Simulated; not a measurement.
# Simulated STM of Fe monolayer on Ni(111), started ferromagnetic, part 2 of 4

What would an STM show on Fe monolayer on Ni(111), started ferromagnetic at several biases?

Plane-wave DFT, PBE, built-in PAW (the session's first sound run).

So far, work function, upper face (eV): step 2 (relaxation) 5.02.

### 3. Images and spectra

This step: plane-wave DFT, PBE, built-in PAW; Tersoff-Hamann images.

In the Tersoff-Hamann model the current follows the density of the states between the Fermi level and the bias, at the tip's place. That density is a faint tail, so the mesh is dense, empty bands are added and converged tightly, and narrow windows give the spectrum.

Input file input.yaml:

```yaml
crystal:
  lattice:
    - [4.9780317395, 0.0, 0.0]
    - [1.2445079349, 2.1555509736, 0.0]
    - [0.0, 0.0, 25.1290917902]
  atoms:
    - { symbol: Ni, position: [0.33333333, 0.66666667, 0.3382533707], spin: 0.7 }
    - { symbol: Ni, position: [0.83333333, 0.66666667, 0.3382533707], spin: 0.7 }
    - { symbol: Ni, position: [0.0, 0.0, 0.4191266853], spin: 0.7 }
    - { symbol: Ni, position: [0.5, 0.0, 0.4191266853], spin: 0.7 }
    - { symbol: Ni, position: [0.1662690773, 0.3341450094, 0.4998622336], spin: 0.7 }
    - { symbol: Ni, position: [0.6662690773, 0.3341450094, 0.4998622336], spin: 0.7 }
    - { symbol: Ni, position: [0.3327126232, 0.6679648373, 0.5818147401], spin: 0.7 }
    - { symbol: Ni, position: [0.8327126232, 0.6679648373, 0.5818147401], spin: 0.7 }
    - { symbol: Fe, position: [-0.0005268959, 0.0011491111, 0.6629431216], spin: 3.0 }
    - { symbol: Fe, position: [0.4994731041, 0.0011491111, 0.6629431216], spin: 3.0 }
magnetization:
  spin_polarized: true
kpoints:
  mp_grid: { grid: [18, 30, 1] }
hamiltonian:
  xc: pbe
scf:
  occupations: { method: fermi_dirac, width: 0.05 }
  convergence: { dr2_threshold: 1.0e-09 }
  n_extra_bands: 22
efield:
  axis: 3
  dipole_correction: true
  ramp_position: 0.97
  ramp_width: 0.06
output:
  band_densities:
    - { e_range: [-0.3, 0] }
    - { e_range: [-1.0, 0] }
    - { e_range: [-2.0, 0] }
    - { e_range: [0, 0.3] }
    - { e_range: [0, 1.0] }
    - { e_range: [0, 2.0] }
    - { e_range: [-2.0, -1.8] }
    - { e_range: [-1.8, -1.6] }
    - { e_range: [-1.6, -1.4] }
    - { e_range: [-1.4, -1.2] }
    - { e_range: [-1.2, -1.0] }
    - { e_range: [-1.0, -0.8] }
    - { e_range: [-0.8, -0.6] }
    - { e_range: [-0.6, -0.4] }
    - { e_range: [-0.4, -0.2] }
    - { e_range: [-0.2, 0.0] }
    - { e_range: [0.0, 0.2] }
    - { e_range: [0.2, 0.4] }
    - { e_range: [0.4, 0.6] }
    - { e_range: [0.6, 0.8] }
    - { e_range: [0.8, 1.0] }
    - { e_range: [1.0, 1.2] }
    - { e_range: [1.2, 1.4] }
    - { e_range: [1.4, 1.6] }
    - { e_range: [1.6, 1.8] }
    - { e_range: [1.8, 2.0] }
  band_residual_tolerance: 0.0001
  dos: { projected: true, e_range: [-5, 4] }
  write_potential: true
  write_density: true
  volumetric_format: npy
```

On the command line:

```sh
> dft run input.yaml --threads 4 --pin off --max-ram 12288MiB --backend cpu --events-out ev --progress --plain --runs-dir out
```

Numbers of over 12 decimals in the logs are rounded to 6 here.

Output:

```text
Warning: the band count 110 (scf.n_extra_bands) hosts the net moment |M| = 11.6000 μB (N_el = 176) but caps the reachable moment at 2·n_bands − N_el = 44.0000 μB, below the 113 bands that the automatic rule leaves for it — a moment growing past the seed, or the majority channel's smearing tail, pins there with fewer empty majority states than that count leaves; raise or omit scf.n_extra_bands unless the cap is intended
[...]
Crystal: 10 atoms, lattice volume = 269.645 Å³
Basis set: ecut = 420 eV, 5193 PW (Γ)
Bands: 110, of which v1, the nominal top of the filled ones, is band 88 counted from 1 (87 counted from 0)
Symmetry: 2 space group operations
k-points: 272 of 540 (time reversal used)
[...]
Starting moments: Σ|m| = 11.6 μB on 10 of 10 sites
[...]
SCF iter   1: F=—  HF=-55668.395965 eV  |F-HF|=—  |Δ(HF+E_count)|=         —  Δρ=4.62e-2 (↑2.40e-2 ↓4.62e-2)  dr2=8.92e0  dr2_m=2.18e0  M=11.836 μB ∫|m|=12.303 μB  β_m=1.00  ethr=3.10e-3  p=0.000 e·Å  D=1.55e-6 V/Å  ΔV_dip=-0.00 eV  dr2_dipole=5.89e-1  V_vac-E_F(+/−)=7.30/7.30 eV  ⟨swp⟩=9.0  Hψ=281937  notcnv=0  defer=1541
[...]
SCF iter  29: F=-55675.843962 eV  HF=-55675.843962 eV  |F-HF|=6.55e-10  |Δ(HF+E_count)|=  2.26e-10  Δρ=2.02e-7 (↑4.79e-8 ↓2.02e-7)  dr2=4.96e-10  dr2_m=2.18e-11  M=10.514 μB ∫|m|=11.588 μB  ethr=1.00e-12  p=0.001 e·Å  D=4.33e-4 V/Å  ΔV_dip=-0.01 eV  dr2_dipole=1.76e-10  V_vac-E_F(+/−)=5.05/5.06 eV  ⟨swp⟩=16.5  Hψ=337483  notcnv=0
SCF 1 converged in 29 iterations: F = -55675.843962 eV  dr2 = 4.96e-10
[...]
solved again in the potential of the output density, not every published eigenvalue holds within its bar: in spin ↑, 6172 eigenvalues moved, the lowest at band 0; the one that moved furthest (k=176, band 7), published at -98.900 eV, moved by 0.00019 eV, against a bar of 0.00012 eV; in spin ↓, 6159 eigenvalues moved, the lowest at band 5; the one that moved furthest (k=176, band 7), published at -97.999 eV, moved by 0 [...]
WARN: The input density's exchange-correlation potential varies sharply where the density is thin. Do not read a vacuum level from v_tot or v_xc, or from such a field of the output density. On a cell that repeats whose density bears no net charge and no dipole along the vacuum's axis use v_es (v_loc + v_h of the components); under efield.dipole_correction with no amplitude use v_es + v_field, which holds any external [...]
NSCF: frozen V_eff on 6 k-points
efield: sawtooth ramp at fractional position 0.9700 (kept from the solve that this one continues, or follows in the run), width 0.0600; the density the first Hamiltonian is built on has a dipole p = 0.001 e·Å; the dipole correction subtracts the counter field D = 4.33e-4 V/Å, which shifts the + side's vacuum level by -0.01 eV against the − side's; the planar-averaged density in the ramp window peaks in size at 1.2e-5 e/Å³
SCF converged after 29 iterations
Magnetization: 10.5144 μB (93.2572 up, 82.7428 down)
Absolute magnetization: 11.5946 μB (∫|ρ↑−ρ↓|, with the PAW one-centre terms)
[...]
Per-site moments (μB) at R_I (Å): [(0.726201, 1.026719), (0.726201, 1.026719), (0.725703, 1.025136), (0.725703, 1.025136), (0.653822, 1.025136), (0.653822, 1.025136), (0.730250, 1.026719), (0.730250, 1.026719), (2.597026, 1.026719), (2.597026, 1.026719)]
Free energy (F): -55675.843962 eV
[...]
Internal energy: -55675.708338 eV  (E = F + TS)
E sigma→0 (E₀):  -55675.776150 eV
Entropy (-TS):   -0.135624 eV (-13.562 meV/atom)
Fermi energy:    4.521552 eV
Dipole field:    D = 0.000448 V/Å  (p = 0.000668 e·Å, saw-weighted, corrected)
Work function:   Φ+ = 5.0495 eV   Φ− = 5.0608 eV
[...]
--- Band table (eV; the first three rows and the last of 544) ---
  k-point 0 ↑: bands = [... 84 lower, 3.7235, 3.8417, 3.8515, 3.8708, 3.8717, 3.8863, 3.8925, 3.9010, ... 18 higher]
  k-point 1 ↑: bands = [... 84 lower, 3.7239, 3.7392, 3.7978, 3.8387, 3.8617, 3.8718, 3.8844, 3.9719, ... 18 higher]
  k-point 2 ↑: bands = [... 84 lower, 3.6306, 3.7107, 3.7248, 3.7669, 3.8185, 3.8337, 3.8746, 3.9101, ... 18 higher]
  k-point 271 ↓: bands = [... 84 lower, 4.9878, 4.9878, 5.3949, 5.3949, 5.6843, 5.6843, 6.2087, 6.2087, ... 18 higher]
--- Band densities, each state counted as filled ---
  window                                       electrons  max residual (eV)  cut levels
  e_range: [-0.3, 0]                 0.672222 + 3.694444             5.4e-6           0
  e_range: [-1, 0]                 10.027778 + 12.285185             5.4e-6           0
  e_range: [-2, 0]                 23.274074 + 24.598148             5.4e-6           0
  e_range: [0, 0.3]                  0.509259 + 4.398148             1.2e-5           0
  e_range: [0, 1]                    1.681481 + 7.796296             5.0e-5           0
  e_range: [0, 2]                   3.161111 + 12.168519             5.0e-5           0
  e_range: [-2, -1.8]                2.544444 + 2.024074             2.8e-6           0
  e_range: [-1.8, -1.6]              1.974074 + 2.872222             2.8e-6           1
  e_range: [-1.6, -1.4]              2.907407 + 2.725926             2.8e-6           1
  e_range: [-1.4, -1.2]              2.770370 + 2.300000             2.8e-6           0
  e_range: [-1.2, -1]                3.050000 + 2.390741             2.8e-6           0
  e_range: [-1, -0.8]                3.042593 + 1.968519             2.7e-6           0
  e_range: [-0.8, -0.6]              4.675926 + 2.529630             2.8e-6           0
  e_range: [-0.6, -0.4]              1.400000 + 2.735185             2.7e-6           0
  e_range: [-0.4, -0.2]              0.485185 + 2.642593             2.8e-6           0
  e_range: [-0.2, 0]                 0.424074 + 2.409259             5.4e-6           0
  e_range: [0, 0.2]                  0.335185 + 3.188889             8.8e-6           0
  e_range: [0.2, 0.4]                0.351852 + 1.733333             1.2e-5           0
  e_range: [0.4, 0.6]                0.350000 + 0.959259             5.0e-5           0
  e_range: [0.6, 0.8]                0.292593 + 0.959259             4.9e-5           0
  e_range: [0.8, 1]                  0.351852 + 0.955556             5.0e-5           0
  e_range: [1, 1.2]                  0.296296 + 0.831481             4.9e-5           0
  e_range: [1.2, 1.4]                0.251852 + 1.140741             3.9e-5           0
  e_range: [1.4, 1.6]                0.398148 + 0.927778             3.5e-5           0
  e_range: [1.6, 1.8]                0.262963 + 0.937037             3.5e-5           0
  e_range: [1.8, 2]                  0.270370 + 0.535185             3.5e-5           0
```

The job ended after 26 min (4 threads of Arm Neoverse V2, shared host; peak memory 9 GiB; 1.7 h of CPU time).

This step gave:

```yaml
energy_at_zero_smearing: -55675.7761 eV
total_moment: 10.51 μB
work_function_upper_face: 5.049 eV
dipole_along_the_normal: 6.68e-4 e·Å
decay_constant_at_minus_0p3_v: 1.131 Å⁻¹
decay_constant_at_minus_1_v: 1.174 Å⁻¹
decay_constant_at_minus_2_v: 1.212 Å⁻¹
decay_constant_at_plus_0p3_v: 1.147 Å⁻¹
decay_constant_at_plus_1_v: 1.141 Å⁻¹
decay_constant_at_plus_2_v: 1.091 Å⁻¹
```

Tip height over the top atom over a1 and a2. Constant current at the density 1.183e-03 e/Å^3, sample bias +2 V, tip polarisation 0.4 along the up spin.

Ten even steps from '_' (2.990 Å) to '@' (3.017 Å):
```
@@@@##==::..::++%%@@@@##==::..::++%%
%%%%##==::..::==##%%%%##==::..::==##
##%%##==::....--**##%%##==::....--**
**##**==::....::==**##**==::....::==
++++++==::..__..--++++++==::..__..--
--====--::..__..::--====--::..__..::
::::--::::..____..::::--::::..____..
....::::..............::::..........
....................................
....____....::::::....____....::::::
::..______..::----::..______..::----
--..______::--====--..______::--====
++--..____::==++**++--..____::==++**
**==::____::==**##**==::____::==**##
%%++--..__::==##%%%%++--..__::==##%%
%%##==::..::==##@@%%##==::..::==##@@
@@%%++::....==##@@@@%%++::....==##@@
@@%%**--....--**%%@@%%**--....--**%%
```
Columns: a1 from 0 to 0.944; rows upwards: a2 from 0 to 0.944.

Tip height over the top atom over a1 and a2. Constant current at the density 4.542e-04 e/Å^3, sample bias -0.3 V.

Values in Å, 12 rows by 16 columns, each cell a mean:
```
2.991 2.993 2.997 3.001 3.003 3.002 2.999 2.994 2.991 2.993 2.997 3.001 3.003 3.002 2.999 2.994
2.993 2.993 2.996 3.001 3.004 3.004 3.001 2.997 2.993 2.993 2.996 3.001 3.004 3.004 3.001 2.997
2.997 2.996 2.997 3.001 3.004 3.005 3.004 3.000 2.997 2.996 2.997 3.001 3.004 3.005 3.004 3.000
2.999 2.997 2.998 3.001 3.004 3.005 3.005 3.003 2.999 2.997 2.998 3.001 3.004 3.005 3.005 3.003
3.002 3.000 3.001 3.002 3.004 3.005 3.005 3.004 3.002 3.000 3.001 3.002 3.004 3.005 3.005 3.004
3.003 3.002 3.002 3.002 3.003 3.004 3.004 3.004 3.003 3.002 3.002 3.002 3.003 3.004 3.004 3.004
3.003 3.003 3.003 3.003 3.003 3.002 3.002 3.002 3.003 3.003 3.003 3.003 3.003 3.002 3.002 3.002
3.001 3.002 3.003 3.003 3.002 3.001 3.000 3.000 3.001 3.002 3.003 3.003 3.002 3.001 3.000 3.000
2.998 3.000 3.002 3.003 3.002 2.999 2.997 2.996 2.998 3.000 3.002 3.003 3.002 2.999 2.997 2.996
2.995 2.997 3.001 3.003 3.002 2.999 2.996 2.994 2.995 2.997 3.001 3.003 3.002 2.999 2.996 2.994
2.992 2.995 2.999 3.002 3.002 2.999 2.996 2.992 2.992 2.995 2.999 3.002 3.002 2.999 2.996 2.992
2.991 2.993 2.998 3.002 3.003 3.001 2.997 2.992 2.991 2.993 2.998 3.002 3.003 3.001 2.997 2.992
```
Columns: a1 from 0 to 0.944; rows upwards: a2 from 0 to 0.944.

Tip height over the top atom over a1 and a2. Constant current at the density 6.569e-04 e/Å^3, sample bias -1 V.

Ten even steps from '0' (2.988 Å) to '9' (3.007 Å):
```
013578742013578742
113578753113578753
223579864223579864
323579975323579975
544579986544579986
655679997655679997
766679998766679998
776778998776778998
877778888877778888
777777777777777777
777877766777877766
677877655677877655
567876544567876544
356776533356776533
246776532246776532
125777521125777521
024677531024677531
013677631013677631
```
Columns: a1 from 0 to 0.944; rows upwards: a2 from 0 to 0.944.

Tip height over the top atom over a1 and a2. Constant current at the density 9.057e-04 e/Å^3, sample bias -2 V.

Ten even steps from '_' (2.990 Å) to '@' (3.005 Å):
```
__..--**%%%%##==..__..--**%%%%##==..
....--**##@@##**--....--**##@@##**--
::..--**##@@%%##==::..--**##@@%%##==
------**##@@@@##**------**##@@@@##**
++====**##@@@@%%##++====**##@@@@%%##
********##@@@@@@##********##@@@@@@##
##****####@@@@@@%%##****####@@@@@@%%
%%######%%@@@@@@@@%%######%%@@@@@@@@
%%%%%%%%%%%%%%%%%%%%%%%%%%%%%%%%%%%%
%%%%%%%%%%%%######%%%%%%%%%%%%######
##%%@@@@%%##########%%@@@@%%########
**##%%@@%%##********##%%@@%%##******
++**%%@@%%##**====++**%%@@%%##**====
--**##%%%%##++------**##%%%%##++----
::==**%%%%##++--..::==**%%%%##++--..
..--**##%%##++--....--**##%%##++--..
__..==##%%##**--..__..==##%%##**--..
__..--**%%%%**--..__..--**%%%%**--..
```
Columns: a1 from 0 to 0.944; rows upwards: a2 from 0 to 0.944.

Density over a1 and a2. Constant height 5 Å over the top atom, sample bias -0.3 V.

Values in units of 1e-6 e/Å³, 12 rows by 16 columns, each cell a mean:
```
4.9 4.9 4.9 4.9 4.9 4.9 4.9 4.9 4.9 4.9 4.9 4.9 4.9 4.9 4.9 4.9
4.9 4.9 4.9 4.9 4.9 4.9 4.9 4.9 4.9 4.9 4.9 4.9 4.9 4.9 4.9 4.9
4.9 4.9 4.9 4.9 4.9 4.9 4.9 4.9 4.9 4.9 4.9 4.9 4.9 4.9 4.9 4.9
4.9 4.9 4.9 4.9 4.9 4.9 4.9 4.9 4.9 4.9 4.9 4.9 4.9 4.9 4.9 4.9
4.9 4.9 4.9 4.9 4.9 4.9 4.9 4.9 4.9 4.9 4.9 4.9 4.9 4.9 4.9 4.9
4.9 4.9 4.9 4.9 4.9 4.9 4.9 4.9 4.9 4.9 4.9 4.9 4.9 4.9 4.9 4.9
4.9 4.9 4.9 4.9 4.9 4.9 4.9 4.9 4.9 4.9 4.9 4.9 4.9 4.9 4.9 4.9
4.9 4.9 4.9 4.9 4.9 4.9 4.9 4.9 4.9 4.9 4.9 4.9 4.9 4.9 4.9 4.9
4.9 4.9 4.9 4.9 4.9 4.9 4.9 4.9 4.9 4.9 4.9 4.9 4.9 4.9 4.9 4.9
4.9 4.9 4.9 4.9 4.9 4.9 4.9 4.9 4.9 4.9 4.9 4.9 4.9 4.9 4.9 4.9
4.9 4.9 4.9 4.9 4.9 4.9 4.9 4.9 4.9 4.9 4.9 4.9 4.9 4.9 4.9 4.9
4.9 4.9 4.9 4.9 4.9 4.9 4.9 4.9 4.9 4.9 4.9 4.9 4.9 4.9 4.9 4.9
```
Columns: a1 from 0 to 0.944; rows upwards: a2 from 0 to 0.944.

The local density of states 4 A over the top atom by energy, zero at the Fermi level; values in e/(Å³ eV):

| energy (eV) | mean over the cell | over the first top atom | over the second top atom | over Fe (atom 9) | over Ni (atom 7) |
| --- | --- | --- | --- | --- | --- |
| -1.90 | 1.4e-5 | 1.4e-5 | 1.4e-5 | 1.4e-5 | 1.4e-5 |
| -1.70 | 1.3e-5 | 1.3e-5 | 1.3e-5 | 1.3e-5 | 1.3e-5 |
| -1.50 | 1.4e-5 | 1.4e-5 | 1.4e-5 | 1.4e-5 | 1.4e-5 |
| -1.30 | 2.1e-5 | 2.1e-5 | 2.1e-5 | 2.1e-5 | 2.1e-5 |
| -1.10 | 2.3e-5 | 2.3e-5 | 2.3e-5 | 2.3e-5 | 2.3e-5 |
| -0.90 | 1.4e-5 | 1.4e-5 | 1.4e-5 | 1.4e-5 | 1.4e-5 |
| -0.70 | 1.7e-5 | 1.7e-5 | 1.7e-5 | 1.7e-5 | 1.7e-5 |
| -0.50 | 2.2e-5 | 2.1e-5 | 2.1e-5 | 2.1e-5 | 2.2e-5 |
| -0.30 | 3.6e-5 | 3.5e-5 | 3.5e-5 | 3.5e-5 | 3.7e-5 |
| -0.10 | 2.3e-4 | 2.3e-4 | 2.3e-4 | 2.3e-4 | 2.3e-4 |
| 0.10 | 7.7e-5 | 7.7e-5 | 7.7e-5 | 7.7e-5 | 7.7e-5 |
| 0.30 | 5.7e-5 | 5.7e-5 | 5.7e-5 | 5.7e-5 | 5.7e-5 |
| 0.50 | 5.0e-5 | 5.0e-5 | 5.0e-5 | 5.0e-5 | 4.9e-5 |
| 0.70 | 4.7e-5 | 4.8e-5 | 4.8e-5 | 4.8e-5 | 4.7e-5 |
| 0.90 | 5.4e-5 | 5.5e-5 | 5.5e-5 | 5.5e-5 | 5.4e-5 |
| 1.10 | 5.9e-5 | 6.0e-5 | 6.0e-5 | 6.0e-5 | 5.9e-5 |
| 1.30 | 5.4e-5 | 5.6e-5 | 5.6e-5 | 5.6e-5 | 5.4e-5 |
| 1.50 | 6.1e-5 | 6.2e-5 | 6.2e-5 | 6.2e-5 | 6.0e-5 |
| 1.70 | 6.5e-5 | 6.6e-5 | 6.6e-5 | 6.6e-5 | 6.5e-5 |
| 1.90 | 1.1e-4 | 1.1e-4 | 1.1e-4 | 1.1e-4 | 1.1e-4 |

Table of spin polarisation of the vacuum states at 4 A by energy, zero at the Fermi level:

| energy (eV) | mean over the cell | over the first top atom | over the second top atom | over Fe (atom 9) | over Ni (atom 7) |
| --- | --- | --- | --- | --- | --- |
| -1.90 | 0.559 | 0.566 | 0.566 | 0.566 | 0.556 |
| -1.70 | 0.536 | 0.544 | 0.544 | 0.544 | 0.532 |
| -1.50 | 0.547 | 0.562 | 0.562 | 0.562 | 0.541 |
| -1.30 | -0.0584 | -0.0454 | -0.0454 | -0.0454 | -0.0620 |
| -1.10 | 0.139 | 0.170 | 0.170 | 0.170 | 0.131 |
| -0.90 | 0.550 | 0.592 | 0.592 | 0.592 | 0.530 |
| -0.70 | 0.337 | 0.374 | 0.374 | 0.374 | 0.324 |
| -0.50 | 0.0460 | 0.0871 | 0.0871 | 0.0871 | 0.0233 |
| -0.30 | -0.359 | -0.329 | -0.329 | -0.329 | -0.372 |
| -0.10 | -0.858 | -0.857 | -0.857 | -0.857 | -0.859 |
| 0.10 | -0.379 | -0.374 | -0.374 | -0.374 | -0.379 |
| 0.30 | -0.0793 | -0.0781 | -0.0781 | -0.0781 | -0.0775 |
| 0.50 | 0.275 | 0.274 | 0.274 | 0.274 | 0.280 |
| 0.70 | 0.376 | 0.371 | 0.371 | 0.371 | 0.381 |
| 0.90 | 0.541 | 0.531 | 0.531 | 0.531 | 0.547 |
| 1.10 | 0.539 | 0.520 | 0.520 | 0.520 | 0.554 |
| 1.30 | 0.534 | 0.496 | 0.496 | 0.496 | 0.547 |
| 1.50 | 0.727 | 0.707 | 0.707 | 0.707 | 0.737 |
| 1.70 | 0.463 | 0.456 | 0.456 | 0.456 | 0.462 |
| 1.90 | 0.389 | 0.387 | 0.387 | 0.387 | 0.389 |

States from 0 to 2 eV. Table of planar mean of the window's density by height over the top atom:

| height over the top atom (Å) | planar mean of the window's density (e/Å³) |
| --- | --- |
| 1.50 | 0.0223 |
| 1.75 | 0.0141 |
| 2.00 | 0.00859 |
| 2.25 | 0.00518 |
| 2.50 | 0.00310 |
| 2.75 | 0.00184 |
| 3.00 | 0.00109 |
| 3.25 | 6.4e-4 |
| 3.50 | 3.7e-4 |
| 3.75 | 2.2e-4 |
| 4.00 | 1.3e-4 |
| 4.25 | 7.3e-5 |
| 4.50 | 4.2e-5 |
| 4.75 | 2.4e-5 |
| 5.00 | 1.4e-5 |
| 5.25 | 8.0e-6 |
| 5.50 | 4.6e-6 |
| 5.75 | 2.6e-6 |
| 6.00 | 1.5e-6 |
| 6.25 | 8.8e-7 |
| 6.50 | 5.1e-7 |
| 6.75 | 2.9e-7 |

Projected DOS per atom over height of the atomic layer and energy from the Fermi level. Layers: Ni2 Ni2 Ni2 Ni2 Fe2 from below.

Ten even steps from '_' (0.10 states/eV) to '@' (3.66 states/eV), each cell a mean:
```
__________
__________
__________
________..
________..
________--
________++
______..--
..__....::
++++==::::
==----::++
@@##@@%%++
%%**++##++
@@**%%**==
##++++**==
****##****
======++==
--======::
::==----::
::==--==::
..::::::..
__......__
```
Columns: height of the atomic layer (Å) from 8.5 to 16.7; rows upwards: energy from the Fermi level (eV) from -4.97 to 3.92.

Site moment by atom:

| atom | site moment (μB) |
| --- | --- |
| Ni1 | 0.73 |
| Ni2 | 0.73 |
| Ni3 | 0.73 |
| Ni4 | 0.73 |
| Ni5 | 0.65 |
| Ni6 | 0.65 |
| Ni7 | 0.73 |
| Ni8 | 0.73 |
| Fe9 | 2.60 |
| Fe10 | 2.60 |

Spin density in the ca plane at fractional y = 0.000, with atoms of Ni and Fe within 0.2 Å of it.

Ten even steps from '0' (0.0 e/Å³) to '9' (5.2 e/Å³), each cell a mean:
```
00000001200000000000000146200000000000000000
00000000000000000000000000000000000000000000
00000000000000000000000000000000000000000000
00000000000000000000000000000000000000000000
00000000000000000000000001000000000000000000
00000001210000000000000146200000000000000000
00000001410000000000000169400000000000000000
00000000100000000000000022100000000000000000
00000000000000000000000000000000000000000000
00000000000000000000000000000000000000000000
00000000000000000000000000000000000000000000
00000000000000000000000012100000000000000000
00000002410000000000000169400000000000000000
```
Columns run along c (16.0 Å, from fractional 0.30 to 0.94 of the cell), rows up along a (5.0 Å). Atoms in or near the plane, at fractional coordinates: Ni at (0.42, 0.00), Ni at (0.42, 0.50), Fe at (0.66, 0.00), Fe at (0.66, 0.50).

(Part 2 of 4 ends here.)

[Logs are printed without paths, hosts, clocks, repeated set-up lines and the standing remarks that a program may print on its own settings, such as how far it seeks lower states.]

[Hosts, paths, dates, database ids (printed as entryN), source tags and the programs' standing remarks are cut or masked in the printed files.]
